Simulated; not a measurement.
```cif
data_ge7h
_symmetry_space_group_name_H-M 'P 1'
_symmetry_Int_Tables_number 1
_cell_length_a 4.0008
_cell_length_b 4.0008
_cell_length_c 37.5165
_cell_angle_alpha 90.000
_cell_angle_beta 90.000
_cell_angle_gamma 60.000
_cell_volume 520.06
loop_
_atom_site_label
_atom_site_type_symbol
_atom_site_fract_x
_atom_site_fract_y
_atom_site_fract_z
_atom_site_occupancy
H1 H 0.00000 0.00000 0.81254 1
Ge2 Ge 0.00000 0.00000 0.77114 1
Ge3 Ge 0.66667 0.66667 0.75030 1
Ge4 Ge 0.66667 0.66667 0.68514 1
Ge5 Ge 0.33333 0.33333 0.66333 1
Ge6 Ge 0.33333 0.33333 0.59796 1
Ge7 Ge 0.00000 0.00000 0.57619 1
Ge8 Ge 0.00000 0.00000 0.51088 1
Ge9 Ge 0.66667 0.66667 0.48912 1
Ge10 Ge 0.66667 0.66667 0.42381 1
Ge11 Ge 0.33333 0.33333 0.40204 1
Ge12 Ge 0.33333 0.33333 0.33667 1
Ge13 Ge 0.00000 0.00000 0.31486 1
Ge14 Ge 0.00000 0.00000 0.24970 1
Ge15 Ge 0.66667 0.66667 0.22886 1
H16 H 0.66667 0.66667 0.18746 1
_calc_subject 'An H-terminated Ge(111) film of 14 planes: surface electronic structure'
_calc_method 'DFT, PBEsol, plane-wave PAW, scalar-relativistic; PAW set soft_1'
_calc_program 'unnamed code'
_calc_settings_of_one_run 'cutoff 420 eV, 6×6×1 k-mesh, Fermi-Dirac occupations, smearing width 0.02 eV, photon energies (21.2, 150, 1486.7, 8047.8, 9251.7) eV, gaussian fwhm 0.15 eV, lorentzian fwhm at zero 0.05 eV, lorentzian slope 0.08 eV per eV, sample temperature 300 K, light unpolarised, analyser angle 54.7 deg from the beam (unpolarised) or the polarisation (linear), emission gaussian fwhm 0.5 eV, emission angle 75 deg from the normal, DOS method Gaussian, spectral half width 0.15 eV, supercell matrix ([1, 0, 0], [0, 1, 0], [0, 0, 1]), paw, PAW set soft 1'
_calc_cost '2 runs, 61 s in all on 4 threads of Arm Neoverse V2, shared host (the runs of this entry)'
_calc_notes 'The program’s warnings: xc potential rough in thin density. At 1486.7 eV the valence spectrum has its highest listed peaks within 13 eV at 2.6 eV (Ge 4p), 3.5 eV (Ge 4p), 5.7 eV (Ge 4s), 7.5 eV (Ge 4s) and 10.5 eV (Ge 4s), and the deeper Ge 3d line at 24.6 eV is higher still (without the spin–orbit splitting that a measurement shows). The affinity uses the Kohn–Sham gap, which is too small, so the true affinity is lower and the true ionisation potential usually higher.'
_calc_ionisation_potential '4.23 eV'
_calc_electron_affinity_kohn_sham '4.01 eV'
```

[Logs are printed without paths, hosts, clocks, repeated set-up lines and the standing remarks that a program may print on its own settings, such as how far it seeks lower states.]

[Hosts, paths, dates, database ids (printed as entryN), source tags and the programs' standing remarks are cut or masked in the printed files.]

[Maps of the electrostatic potential energy from the program leave out the sawtooth potential of an applied field or a dipole correction, so their vacuum need not be flat; work functions include it.]
